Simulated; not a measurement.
# Electron–phonon scattering in Pt (Fm-3m), part 2 of 3

Question: is the lattice of Pt (Fm-3m) stable, and if so, what are its coupling constant and resistivity?

DFT PBE, scalar-relativistic, plane waves, PAW; PAW set soft_1.

So far. Step 2 (Rough relaxation): The largest force is now zero by symmetry and the largest stress component 0.11 GPa. Step 3 (Relaxation): The largest force is now zero by symmetry and the largest stress component 0.0079 GPa, small enough for phonons. The relaxed cell has a = 3.971 Å (conventional setting).

**4. Coupling and resistivity: q 3×3×3, k 9×9×9, scattering 16×16×16**

Phonons, couplings and the Boltzmann equation in one run.

The input, input.yaml:

```yaml
crystal:
  lattice:
    - [0.0, 1.9853372228, 1.9853372228]
    - [1.9853372228, 0.0, 1.9853372228]
    - [1.9853372228, 1.9853372228, 0.0]
  atoms:
    - { symbol: Pt, position: [0.0, 0.0, 0.0] }
kpoints:
  mp_grid: { grid: [9, 9, 9] }
hamiltonian:
  xc: pbe
  pseudopotentials: { kind: paw, paw: { folder: soft_1 } }
scf:
  occupations: { method: methfessel_paxton, width: 0.2 }
output:
  eigenvalues: true
phonons:
  method: dfpt
  qmesh: [3, 3, 3]
  temperatures: { t_max: 1000, t_step: 50 }
  qpath:
    path:
      - [[0.0, 0.0, 0.0], [0.5, 0.0, 0.5], [0.625, 0.25, 0.625]]
      - [[0.375, 0.375, 0.75], [0.0, 0.0, 0.0], [0.5, 0.5, 0.5], [0.5, 0.25, 0.75], [0.5, 0.0, 0.5]]
    npoints: 6
  electrical_resistivity:
    mesh: [16, 16, 16]
    temperatures: [20.0, 50.0, 80.0, 100.0, 150.0, 200.0, 273.0, 300.0, 400.0, 500.0, 600.0, 800.0]
  superconductivity: { mesh: [16, 16, 16] }
```

Command:

```sh
$ dft run input.yaml --threads 16 --pin off --max-ram 92160MiB --backend cuda --events-out ev --progress --plain --runs-dir out --max-vram 78GiB
```

Numbers of over 12 decimals in the logs are rounded to 6 here.

Output:

```text
[...]
Crystal: 1 atoms, lattice volume = 15.651 Å³
Basis set: ecut = 420 eV, 331 PW (Γ), exchange–correlation on 40×40×40 points (8 copies of the dense FFT grid, shifted against one another)
Bands: 13, of which v1, the nominal top of the filled ones, is band 9 counted from 1 (8 counted from 0)
Symmetry: 48 space group operations
k-points: 35 of 729
[...]
SCF iter   1: F=—  HF=-12525.070238 eV  |F-HF|=—  |Δ(HF+E_count)|=         —  Δρ=8.38e-2  dr2=1.07e0  ethr=3.10e-3  ⟨swp⟩=4.7  Hψ=2186  notcnv=0
[...]
SCF iter   2: F=—  HF=-12524.792602 eV  |F-HF|=—  |Δ(HF+E_count)|=   2.78e-1  S|Δr|=    0.00e0  Δρ=3.92e-2  dr2=2.18e-1  ethr=3.10e-3  ⟨swp⟩=2.0  Hψ=858  notcnv=0
[...]
SCF iter   9: F=-12524.735292 eV  HF=-12524.735292 eV  |F-HF|=1.82e-12  |Δ(HF+E_count)|=  1.27e-11  S|Δr|=    0.00e0  Δρ=3.74e-8  dr2=1.45e-13  ethr=1.00e-12  ⟨swp⟩=5.0  Hψ=1745  notcnv=0
SCF 1 converged in 9 iterations: F = -12524.735292 eV  dr2 = 1.45e-13
[...]
NSCF: frozen V_eff on 35 k-points, pencils in batches of 32, up to order 52
[...]
NSCF: frozen V_eff on 35 k-points
[...]
DFPT response loops at q = (0, 0, 0) (fractional): preconditioner auto → Kerker (q_TF=auto, 2.793 Å⁻¹) (partly filled bands, converged f_vac=0.000); β = 1.00, the filter's whole step (`scf.mixing.beta` (0.50) is not read by the response loops under this deck's `scf.mixing.preconditioner`; to damp them name `kerker` or `kerker_dos`, under which they read `scf.mixing.beta`, and type it under 1.00, their step now; both keys bind the ground state too); Anderson in place of MSR1; while a model of the screening serves, it and β = 1 on shorter waves in the place of filter and β
[...]
SCF iter   1: F=—  HF=-12525.070238 eV  |F-HF|=—  |Δ(HF+E_count)|=         —  Δρ=8.38e-2  dr2=1.07e0  ethr=3.10e-3  ⟨swp⟩=4.7  Hψ=2186  notcnv=0
[...]
SCF iter   5: F=—  HF=-12524.735293 eV  |F-HF|=—  |Δ(HF+E_count)|=   5.95e-5  S|Δr|=    0.00e0  Δρ=9.15e-5  dr2=1.13e-6  ethr=2.22e-8  ⟨swp⟩=2.0  Hψ=777  notcnv=0
[...]
SCF iter   7: F=—  HF=-12524.735292 eV  |F-HF|=—  |Δ(HF+E_count)|=   3.69e-8  S|Δr|=    0.00e0  Δρ=5.98e-6  dr2=4.64e-9  ethr=6.72e-10  ⟨swp⟩=2.7  Hψ=723  notcnv=0
[...]
SCF 2 converged in 9 iterations: F = -12524.735292 eV  dr2 = 1.46e-13
[...]
SCF converged after 9 iterations
[...]
50.00     8.1537e-1              no     8.1537e-1     8.1537e-1     8.1537e-1       9.9406e-1         7.8019e-1
     80.00      1.9801e0              no      1.9801e0      1.9801e0      1.9801e0        2.1971e0          1.8945e0
    100.00      2.7459e0              no      2.7459e0      2.7459e0      2.7459e0        2.9914e0          2.6327e0
    150.00      4.5672e0              no      4.5672e0      4.5672e0      4.5672e0        4.9122e0          4.3918e0
    200.00      6.3015e0              no      6.3015e0      6.3015e0      6.3015e0        6.7688e0          6.0669e0
    273.00      8.7329e0              no      8.7329e0      8.7329e0      8.7329e0        9.4073e0          8.4149e0
    300.00      9.6071e0              no      9.6071e0      9.6071e0      9.6071e0        1.0367e1          9.2593e0
    400.00      1.2739e1              no      1.2739e1      1.2739e1      1.2739e1        1.3861e1          1.2286e1
    500.00      1.5702e1              no      1.5702e1      1.5702e1      1.5702e1        1.7268e1          1.5156e1
    600.00      1.8479e1              no      1.8479e1      1.8479e1      1.8479e1        2.0588e1          1.7859e1
    800.00      2.3371e1              no      2.3371e1      2.3371e1      2.3371e1        2.6948e1          2.2676e1
  mean free path at 20 K (of a tensor a third of its trace): 1841 nm by what each carries, 914 by the Fermi surface alone
  Hall coefficient in a weak field at 20 K (a third of the trace): -2.732e-11 m³/C (as a tensor it moves by 33.1 % between the two finest meshes); by each state's relaxation time: -2.225e-11 m³/C; by a constant relaxation time: -7.145e-11 m³/C
[...]
the resistivity times a path that all electrons share, by the Fermi surface of the deck's mesh alone (a third of the trace): 3.871e-16 Ω·m²
  not converged in the mesh (λ; λ_tr; the resistivity at 20 K by 22.48 %; the resistivity at 50 K by 3.71 %; the resistivity at 80 K by 4.74 %; the resistivity at 100 K by 7.07 %; the resistivity at 150 K by 9.48 %; the resistivity at 200 K by 9.76 %; the resistivity at 273 K by 9.35 %; the resistivity at 300 K by 9.34 %; the resistivity at 400 K by 10.22 %; the resistivity at 500 K by 11.41 %; the resistivity at 600 [...]
  vibrations of 27 cells: unjudged by the run; compare a larger repeat
  the changes of the potential over all sites missed a rigid shift's by 0.00 % (the site terms' by 0.00 %)
  at the force constants' own smearing the fine mesh and the k-points of their solves give squared frequencies that differ by 13.0 % of the larger at the most, at (0, 0.3333, -0.3333)
--- Superconductivity: potentials and phonons of a 3×3×3 supercell ---
           mesh         λ    ħω_log (meV)  μ* declared at (meV)
       16×16×16    0.5282          10.481               11.993
          8×8×8    0.4563          11.120               12.543
          4×4×4    0.1515          11.863               12.940
  λ by the species' shares of the modes' patterns: Pt 0.5282
  with the Fermi level up to 22.7 meV (the hardest mode) off, states and modes as they are: density of states 0.9722 to 1.3334 /eV of one spin and cell, λ 0.4853 to 0.5598
  transition temperature on the deck's mesh (K), isotropic and anisotropic, restricted to the Fermi surface (FSR) and over the full bandwidth (FBW), and the last with the density of states resolved in a narrower window:
        μ*   McMillan   Allen–Dynes      iso. FSR      iso. FBW    aniso. FSR    aniso. FBW  narrow window
      0.08      2.346         2.407         2.245         2.259         2.608         2.603          2.602
      0.10      1.822         1.865         1.695         1.706         2.039         2.035          2.034
      0.12      1.364         1.394         1.234         1.242         1.552         1.550          1.549
      0.13      1.162         1.186         1.037         1.043         1.339         1.338          1.337
      0.14      0.977         0.996         0.860         0.866         1.145         1.146          1.145
      0.16      0.661         0.673         0.569         0.573         0.816         0.818          0.817
      0.20      0.239         0.243         0.201         0.203         0.364         0.368          0.367
  isotope coefficients −∂ln Tc/∂ln M under μ* = 0.13, the force constants as they are, of the isotropic transitions restricted to the Fermi surface and over the full bandwidth: Pt 0.348 and 0.350
  gaps at the Fermi level over the full bandwidth under μ* = 0.1, 0.509 K: 0.147 to 0.587 meV
[...]
not converged in the mesh (λ, the transition temperature): between neighbouring meshes, the two finest first, λ moves by 13.62 % and 66.80 % and the anisotropic transition temperature over the full bandwidth at μ* = 0.13 by 32.14 % and (not known); converged means that the two finest part by at most 2.00 % and 5.00 %
  vibrations of 27 cells: unjudged by the run; compare a larger repeat
[...]
```

Wall time 17 s (1 × NVIDIA GB200 with 16 threads of Arm Neoverse V2, shared host); peak memory 2.1 GiB; 2.8 min of CPU time.

The column dr2 measures how far the density is from self-consistency, as an energy; F and HF (Harris–Foulkes) agree once it is small.

This step gave:

- zero-point energy: 0.02249 eV/cell
- share of imaginary modes in the plain interpolation between solved wavevectors: 0
- highest frequency, solved or plainly interpolated: 183.5 cm⁻¹
- Debye temperature (second moment): 234 K
- resistivity at 300 K: 9.607 μΩ cm
- coupling constant λ: 0.5282
- density of states at the Fermi level: 1.036 states/eV a spin and cell
- log mean phonon energy ħω_log: 10.48 meV
- transport coupling constant λ_tr: 0.6004, 0.6004, 0.6004 (xx, yy, zz)
- Drude plasma energy: 8.284, 8.284, 8.284 eV (xx, yy, zz)
- resistivity times mean free path: 3.871, 3.871, 3.871 × 10⁻¹⁶ Ω m² (xx, yy, zz)
- second-moment phonon energy ħω₂: 11.99 meV
- coupling λ by branch: 0.296, 0.171, 0.0618 (branches by rank of frequency)

The Eliashberg function α²F by phonon energy; read off at these points:

```csv
phonon energy (meV),α²F,α²F tr
1.0,1.0e-4,1.3e-5
2.0,0.00128,6.3e-4
3.0,0.00657,0.00372
4.0,0.0187,0.0141
5.0,0.0465,0.0415
6.0,0.0912,0.0888
7.0,0.118,0.116
8.0,0.143,0.139
9.0,0.177,0.172
10.0,0.226,0.227
11.0,0.333,0.376
12.0,0.463,0.578
13.0,0.314,0.391
14.0,0.236,0.300
15.0,0.169,0.227
16.0,0.126,0.181
17.0,0.0879,0.125
18.0,0.0307,0.0349
19.0,0.103,0.142
20.0,0.179,0.252
20.3,0.179,0.244
21.0,0.0967,0.129
22.0,0.0300,0.0365
```

Resistivity, by row:

```csv
T (K),ρ_xx (μΩ cm),ρ_yy,ρ_zz,"ρ by Ziman's lowest order, mean","ρ by relaxation times, mean",within 2 % of the coarser mesh
20,0.04234,0.04234,0.04234,0.08102,0.04379,no
50,0.8154,0.8154,0.8154,0.9941,0.7802,no
80,1.98,1.98,1.98,2.197,1.894,no
100,2.746,2.746,2.746,2.991,2.633,no
150,4.567,4.567,4.567,4.912,4.392,no
200,6.302,6.302,6.302,6.769,6.067,no
273,8.733,8.733,8.733,9.407,8.415,no
300,9.607,9.607,9.607,10.37,9.259,no
400,12.74,12.74,12.74,13.86,12.29,no
500,15.7,15.7,15.7,17.27,15.16,no
600,18.48,18.48,18.48,20.59,17.86,no
800,23.37,23.37,23.37,26.95,22.68,no
```

By its own test the run is not converged in the mesh. λ = 0.528 and 9.61 μΩ cm at 300 K. The run's own test puts 9 % between its two finest meshes on the component of the resistivity at 300 K that moves most, so it is not converged. By the run's own test λ moves by 14 % between its two finest scattering meshes.

**5. Resistivity: q 4×4×4, k 12×12×12, scattering 20×20×20**

The next rung changes the q mesh, which sets the reach of the force constants and couplings; the k mesh of the density and its response; the scattering mesh, which samples the Fermi surface.

input.yaml, the sections that differ from step 4:

```yaml
kpoints:
  mp_grid: { grid: [12, 12, 12] }
phonons:
  method: dfpt
  qmesh: [4, 4, 4]
  temperatures: { t_max: 1000, t_step: 50 }
  qpath:
    path:
      - [[0.0, 0.0, 0.0], [0.5, 0.0, 0.5], [0.625, 0.25, 0.625]]
      - [[0.375, 0.375, 0.75], [0.0, 0.0, 0.0], [0.5, 0.5, 0.5], [0.5, 0.25, 0.75], [0.5, 0.0, 0.5]]
    npoints: 6
  electrical_resistivity:
    mesh: [20, 20, 20]
    temperatures: [20.0, 50.0, 80.0, 100.0, 150.0, 200.0, 273.0, 300.0, 400.0, 500.0, 600.0, 800.0]
  superconductivity: { mesh: [20, 20, 20] }
# crystal, hamiltonian, scf, output: as in step 4
```

Output:

```text
[...]
Crystal: 1 atoms, lattice volume = 15.651 Å³
Basis set: ecut = 420 eV, 331 PW (Γ), exchange–correlation on 40×40×40 points (8 copies of the dense FFT grid, shifted against one another)
Bands: 13, of which v1, the nominal top of the filled ones, is band 9 counted from 1 (8 counted from 0)
Symmetry: 48 space group operations
k-points: 72 of 1728
[...]
0.12      2.121         2.181         1.923         1.929         2.297         2.300          2.298
      0.13      1.884         1.935         1.685         1.688         2.048         2.050          2.049
      0.14      1.661         1.704         1.464         1.466         1.816         1.817          1.817
      0.16      1.257         1.287         1.079         1.078         1.404         1.402          1.403
      0.20      0.628         0.641         0.518         0.513         0.773         0.767          0.772
[...]
vibrations of 64 cells: unjudged by the run; compare a larger repeat
[...]
[key lines of the parts left out:]
SCF converged after 8 iterations
```

Run time: 30 s. Hardware: 1 × NVIDIA GB200 with 16 threads; peak memory 2.7 GiB.

This step gave:

```yaml
zero_point_energy: 0.02098 eV/cell
highest_frequency_solved_or_plainly_interpolated: 184.8 cm⁻¹
debye_temperature_second_moment: 222 K
resistivity_at_300_k: 9.916 μΩ cm
coupling_constant_lambda: 0.6158
density_of_states_at_the_fermi_level: 1.095 states/eV a spin and cell
log_mean_phonon_energy_omega_log: 9.182 meV
transport_coupling_constant_lambda_tr: 0.6879, 0.6879, 0.6879 (xx, yy, zz)
drude_plasma_energy: 8.612, 8.612, 8.612 eV (xx, yy, zz)
resistivity_times_mean_free_path: 3.668, 3.668, 3.668 × 10⁻¹⁶ Ω m² (xx, yy, zz)
second_moment_phonon_energy_omega: 11.12 meV
coupling_lambda_by_branch: 0.362, 0.192, 0.0617 (branches by rank of frequency)
```

By its own test the run is not converged in the mesh. λ = 0.616 and 9.92 μΩ cm at 300 K, against 0.528 and 9.61 in the run with q 3×3×3, k 9×9×9, scattering 16×16×16 (+16.6 % and +3.2 %). N(E_F) moves by +5.7 % and the coupling-weighted phonon energy by -7.3 %; λ goes as N/ω², which would give +23.0 % if the matrix elements stayed.

**6. Electron–phonon run: q 6×6×6, k 18×18×18, scattering 24×24×24**

The next rung changes the q mesh, which sets the reach of the force constants and couplings; the k mesh of the density and its response; the scattering mesh, which samples the Fermi surface.

input.yaml, the sections that differ from step 5:

```yaml
kpoints:
  mp_grid: { grid: [18, 18, 18] }
phonons:
  method: dfpt
  qmesh: [6, 6, 6]
  temperatures: { t_max: 1000, t_step: 50 }
  qpath:
    path:
      - [[0.0, 0.0, 0.0], [0.5, 0.0, 0.5], [0.625, 0.25, 0.625]]
      - [[0.375, 0.375, 0.75], [0.0, 0.0, 0.0], [0.5, 0.5, 0.5], [0.5, 0.25, 0.75], [0.5, 0.0, 0.5]]
    npoints: 6
  electrical_resistivity:
    mesh: [24, 24, 24]
    temperatures: [20.0, 50.0, 80.0, 100.0, 150.0, 200.0, 273.0, 300.0, 400.0, 500.0, 600.0, 800.0]
  superconductivity: { mesh: [24, 24, 24] }
# crystal, hamiltonian, scf, output: as in step 5
```

Output:

```text
[...]
Crystal: 1 atoms, lattice volume = 15.651 Å³
Basis set: ecut = 420 eV, 331 PW (Γ), exchange–correlation on 40×40×40 points (8 copies of the dense FFT grid, shifted against one another)
Bands: 13, of which v1, the nominal top of the filled ones, is band 9 counted from 1 (8 counted from 0)
Symmetry: 48 space group operations
k-points: 195 of 5832
[...]
0.16      0.803         0.820         0.676         0.671         0.960         0.958          0.962
      0.20      0.333         0.339         0.271         0.264         0.474         0.465          0.471
[...]
not converged in the mesh (the transition temperature): between neighbouring meshes, the two finest first, λ moves by 1.33 % and 7.65 % and the anisotropic transition temperature over the full bandwidth at μ* = 0.13 by 78.66 % and 138.73 %; converged means that the two finest part by at most 2.00 % and 5.00 %
  vibrations of 216 cells: unjudged by the run; compare a larger repeat
[...]
[key lines of the parts left out:]
SCF converged after 9 iterations
```

Wall time 69 s (1 × NVIDIA GB200 with 16 threads); peak memory 4.4 GiB; 10 min of CPU time.

Numbers from this step:

```
zero-point energy                    : 0.02085 eV/cell
Debye temperature (second moment)    : 221 K
resistivity at 300 K                 : 9.383 μΩ cm
coupling constant λ                  : 0.5583
density of states at the Fermi level : 1.129 states/eV a spin and cell
log mean phonon energy ħω_log        : 9.374 meV
transport coupling constant λ_tr     : 0.6297, 0.6297, 0.6297 (xx, yy, zz)
Drude plasma energy                  : 8.514, 8.514, 8.514 eV (xx, yy, zz)
resistivity times mean free path     : 3.591, 3.591, 3.591 × 10⁻¹⁶ Ω m² (xx, yy, zz)
second-moment phonon energy ħω₂      : 11.39 meV
coupling λ by branch                 : 0.324, 0.174, 0.0603 (branches by rank of frequency)
```

By its own test the run is not converged in the mesh. λ = 0.558 and 9.38 μΩ cm at 300 K, against 0.616 and 9.92 in the run with q 4×4×4, k 12×12×12, scattering 20×20×20 (-9.3 % and -5.4 %). N(E_F) moves by +3.1 % and the coupling-weighted phonon energy by +2.4 %; λ goes as N/ω², which would give -1.7 % if the matrix elements stayed.

**7. Coupling and resistivity: q 6×6×6, k 24×24×24, scattering 32×32×32**

The next rung changes the k mesh of the density and its response; the scattering mesh, which samples the Fermi surface.

Edit input.yaml of step 6 so:

```diff
@@ -8,3 +8,3 @@
 kpoints:
-  mp_grid: { grid: [18, 18, 18] }
+  mp_grid: { grid: [24, 24, 24] }
 hamiltonian:
@@ -26,4 +26,4 @@
   electrical_resistivity:
-    mesh: [24, 24, 24]
+    mesh: [32, 32, 32]
     temperatures: [20.0, 50.0, 80.0, 100.0, 150.0, 200.0, 273.0, 300.0, 400.0, 500.0, 600.0, 800.0]
-  superconductivity: { mesh: [24, 24, 24] }
+  superconductivity: { mesh: [32, 32, 32] }
```

Output:

```text
[...]
Crystal: 1 atoms, lattice volume = 15.651 Å³
Basis set: ecut = 420 eV, 331 PW (Γ), exchange–correlation on 40×40×40 points (8 copies of the dense FFT grid, shifted against one another)
Bands: 13, of which v1, the nominal top of the filled ones, is band 9 counted from 1 (8 counted from 0)
Symmetry: 48 space group operations
k-points: 413 of 13824
[...]
0.20      0.266         0.270         0.216         0.213         0.387         0.383          0.387
[...]
converged in the mesh: between neighbouring meshes, the two finest first, λ moves by 0.05 % and 14.20 % and the anisotropic transition temperature over the full bandwidth at μ* = 0.13 by 2.00 % and 35.38 %; converged means that the two finest part by at most 2.00 % and 5.00 %
  vibrations of 216 cells: unjudged by the run; compare a larger repeat
[...]
[key lines of the parts left out:]
SCF converged after 9 iterations
```

Run time: 2.3 min. Hardware: 1 × NVIDIA GB200 with 16 threads; peak memory 8.6 GiB.

This step gave:

| Quantity | Value |
| --- | --- |
| zero-point energy | 0.02098 eV/cell |
| highest frequency, solved or plainly interpolated | 185 cm⁻¹ |
| Debye temperature (second moment) | 222 K |
| resistivity at 300 K | 9.142 μΩ cm |
| coupling constant λ | 0.5424 |
| density of states at the Fermi level | 1.101 states/eV a spin and cell |
| log mean phonon energy ħω_log | 9.361 meV |
| transport coupling constant λ_tr | 0.6021, 0.6021, 0.6021 (xx, yy, zz) |
| Drude plasma energy | 8.506, 8.506, 8.506 eV (xx, yy, zz) |
| resistivity times mean free path | 3.596, 3.596, 3.596 × 10⁻¹⁶ Ω m² (xx, yy, zz) |
| second-moment phonon energy ħω₂ | 11.40 meV |
| coupling λ by branch | 0.314, 0.17, 0.0587 (branches by rank of frequency) |

Phonon-limited, linearised Boltzmann equation on a 32x32x32 mesh. Table of resistivity, along x by temperature:

```csv
temperature (K),"resistivity, along x (μΩ cm)"
20,0.0638
50,0.854
80,1.96
100,2.69
150,4.41
200,6.04
273,8.32
300,9.14
400,12.1
500,14.9
600,17.5
800,22.1
```

By its own test the run is not converged in the mesh. λ = 0.542 and 9.14 μΩ cm at 300 K, against 0.558 and 9.38 in the run with q 6×6×6, k 18×18×18, scattering 24×24×24 (-2.8 % and -2.6 %). The run's own test puts 7 % between its two finest meshes on the component of the resistivity at 300 K that moves most, more than that change.

(Continued in part 3 of 3.)

[Logs are printed without paths, hosts, clocks, repeated set-up lines and the standing remarks that a program may print on its own settings, such as how far it seeks lower states.]

[Hosts, paths, dates, database ids (printed as entryN), source tags and the programs' standing remarks are cut or masked in the printed files.]
